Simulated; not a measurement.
# 2H-MoSe2 bilayer (2H stacking) in a perpendicular field, part 3 of 3

Wanted: the out-of-plane response of the 2H-MoSe2 bilayer (2H stacking). A positive field points along +c.

Plane-wave DFT, PBE-D3(BJ), built-in PAW.

So far. Step 5 (Single point, field -0.1 V/Å): The dipole is -0.0579 e·Å, and the gap 1.091 eV. Step 6 (Atoms held, field 0.2 V/Å): The dipole is 0.116 e·Å, and the gap 1.080 eV.

## Step 7: Single point, field 0.3 V/Å

File input.yaml:

```yaml
crystal:
  lattice:
    - [3.2799994076, 0.0, 0.0]
    - [-1.6399997038, 2.8405628114, 0.0]
    - [0.0, 0.0, 27.7227475651]
  atoms:
    - { symbol: Se, position: [0.3333333333, 0.6666666667, 0.3246431465] }
    - { symbol: Mo, position: [0.0, 0.0, 0.3850514462] }
    - { symbol: Se, position: [0.3333333333, 0.6666666667, 0.4454530536] }
    - { symbol: Se, position: [0.0, 0.0, 0.5545469464] }
    - { symbol: Mo, position: [0.3333333333, 0.6666666667, 0.6149485538] }
    - { symbol: Se, position: [0.0, 0.0, 0.6753568535] }
kpoints:
  mp_grid: { grid: [18, 18, 1] }
  band_path:
    path: [[0, 0, 0], [0.5, 0, 0], [0.33333333, 0.33333333, 0], [0, 0, 0]]
    npoints: 16
hamiltonian:
  xc: pbe
  dispersion: d3bj
scf:
  occupations: { method: fermi_dirac, width: 0.02585 }
  convergence: { dr2_threshold: 1.0e-10 }
efield:
  axis: 3
  dipole_correction: true
  ramp_position: 0.9577
  ramp_width: 0.0845
  amplitude: 0.3
output:
  write_potential: true
  write_density: true
  volumetric_format: npy
```

Command:

```console
dft run input.yaml --threads 4 --pin off --max-ram 8192MiB --backend cpu --events-out ev --progress --plain --runs-dir out
```

Numbers of over 12 decimals in the logs are rounded to 6 here.

Output:

```text
[...]
Crystal: 6 atoms, lattice volume = 258.294 Å³
Basis set: ecut = 420 eV, 5169 PW (Γ)
Bands: 56, of which v1, the nominal top of the filled ones, is band 46 counted from 1 (45 counted from 0)
Symmetry: 6 space group operations
k-points: 37 of 324 (time reversal used)
[...]
k-point 0: bands = [... 42 lower, 1.8483, 1.8483, 2.3250, 3.1017, 5.6412, 5.6412, 5.8181, 5.8181, ... 6 higher]
  k-point 1: bands = [... 42 lower, 1.7746, 1.9402, 2.3379, 3.0539, 5.5081, 5.6639, 5.7002, 5.7457, ... 6 higher]
  k-point 2: bands = [... 42 lower, 1.7261, 2.0270, 2.3426, 2.8808, 5.2037, 5.2997, 5.4772, 5.5527, ... 6 higher]
  k-point 36: bands = [... 42 lower, 0.6214, 0.8032, 2.7069, 2.9574, 4.2968, 4.5151, 5.0374, 5.6686, ... 6 higher]
[key lines of the parts left out:]
SCF converged after 16 iterations
Free energy (F): -31794.858655 eV
Fermi energy:    3.616972 eV
Dipole field:    D = 0.121778 V/Å  (p = 0.173829 e·Å, saw-weighted, corrected)
```

Wall time 51 s (4 threads of Arm Neoverse N1, shared host); peak memory 0.93 GiB.

The dipole is 0.174 e·Å, and the gap 1.062 eV.

## Step 8: Response, atoms held

This step: plane-wave DFT, PBE-D3(BJ), built-in PAW; response to a field along the normal, atoms held.

The dipoles give the slope, and the difference of two potentials shows where the field is screened.

This step gave:

```yaml
equivalent_conductor_thickness_p_eps_0ae: 11.25 Å
distance_between_the_outer_atoms: 9.723 Å
```

The dipole of the cell by applied field:

| applied field (V/Å) | dipole of the cell (e·Å) |
| --- | --- |
| -0.100 | -0.0579 |
| 0.000 | -4.2e-6 |
| 0.100 | 0.0579 |
| 0.200 | 0.116 |
| 0.300 | 0.174 |

Local field over the applied field, running mean. From the potentials at -0.1 and 0.1 V/Å; running mean over 2.8 Å. The local field over applied field by z:

z (Å), local field over applied field and a bar:
```
      4.5      0.998 ##############################
      5.0      0.993 ##############################
      5.5      0.982 #############################
      6.0      0.952 #############################
      6.5      0.884 ##########################
      7.0      0.764 #######################
      7.5      0.613 ##################
      8.0      0.450 #############
      8.5      0.291 ########
      9.0      0.161 ####
      9.5      0.081 ##
     10.0      0.046 #
     10.5      0.031 
     11.0      0.032 
     11.5      0.048 #
     12.0      0.077 #
     12.5      0.128 ###
     13.0      0.182 #####
     13.5      0.213 ######
     14.0      0.218 ######
     14.5      0.199 #####
     15.0      0.153 ####
     15.5      0.098 ##
     16.0      0.058 #
     16.5      0.038 
     17.0      0.029 
     17.5      0.038 
     18.0      0.062 #
     18.5      0.119 ###
     19.0      0.228 ######
     19.5      0.377 ###########
     20.0      0.541 ################
     20.5      0.699 #####################
     21.0      0.837 #########################
     21.5      0.928 ############################
     22.0      0.972 #############################
     22.5      0.990 ##############################
     23.0      0.996 ##############################
     23.5      0.999 ##############################
```

Electrons, planar mean, per unit field. Induced electron density against z:

z (Å), induced electron density (e/Å³ per V/Å) and a bar from the least value:
```
      4.5    0.00001 ###############
      5.0    0.00002 ###############
      5.5    0.00007 ###############
      6.0    0.00019 ###############
      6.5    0.00051 #################
      7.0    0.00127 ####################
      7.5    0.00267 ##########################
      8.0    0.00349 ##############################
      8.5    0.00154 #####################
      9.0    0.00081 ##################
      9.5    0.00046 #################
     10.0   -0.00055 ############
     10.5   -0.00006 ##############
     11.0    0.00022 ################
     11.5    0.00031 ################
     12.0   -0.00046 ############
     12.5   -0.00075 ###########
     13.0   -0.00142 ########
     13.5   -0.00135 #########
     14.0    0.00058 #################
     14.5    0.00171 ######################
     15.0    0.00091 ###################
     15.5    0.00057 #################
     16.0    0.00008 ###############
     16.5   -0.00032 #############
     17.0   -0.00020 ##############
     17.5    0.00042 ################
     18.0    0.00011 ###############
     18.5   -0.00072 ###########
     19.0   -0.00100 ##########
     19.5   -0.00286 ##
     20.0   -0.00328 
     20.5   -0.00182 ######
     21.0   -0.00078 ###########
     21.5   -0.00030 #############
     22.0   -0.00011 ##############
     22.5   -0.00004 ##############
     23.0   -0.00001 ##############
     23.5    0.00000 ###############
```

The smaller of the gaps on the path and on the k-mesh, counted as 0 under 0.03 eV. The gap by applied field:

| applied field (V/Å) | gap (eV) |
| --- | --- |
| -0.100 | 1.09 |
| 0.000 | 1.09 |
| 0.100 | 1.09 |
| 0.200 | 1.08 |
| 0.300 | 1.06 |

By hand: between -0.1 and 0.1 V/Å the dipole changes by 0.1158 e·Å, a slope of 0.5792 e·Å²/V. A perfect conductor of thickness t has p = ε₀AEt, so t = 180.95 × 0.5792 / 9.317 = 11.25 Å (e/ε₀ = 180.95 V·Å, A in Å²).

The induced dipole is that of a conductor 11.25 Å thick.

## Step 9: What came out

```json
{"gap without field": "1.09 eV", "ionisation energy, upper face": "5.04 eV", "electron affinity, upper face": "3.94 eV", "equivalent conductor thickness, atoms held": "11.2 Å"}
```

**Reading.** The induced dipole equals that of a perfect conductor 11.25 Å thick, while the outer atoms lie 9.72 Å apart; an out-of-plane ε follows only once a thickness t is chosen, by 1 − 1/ε = 11.25 Å / t. The gap goes from 1.09 eV to 1.06 eV at 0.3 V/Å. Semilocal functionals give gaps that are too small, and excitons are not included. Spin-orbit coupling is left out, which matters for the bands of elements this heavy.

[Logs are printed without paths, hosts, clocks, repeated set-up lines and the standing remarks that a program may print on its own settings, such as how far it seeks lower states.]

[Hosts, paths, dates, database ids (printed as entryN), source tags and the programs' standing remarks are cut or masked in the printed files.]

[Maps of the electrostatic potential energy from the program leave out the sawtooth potential of an applied field or a dipole correction, so their vacuum need not be flat; planar profiles and work functions include it.]
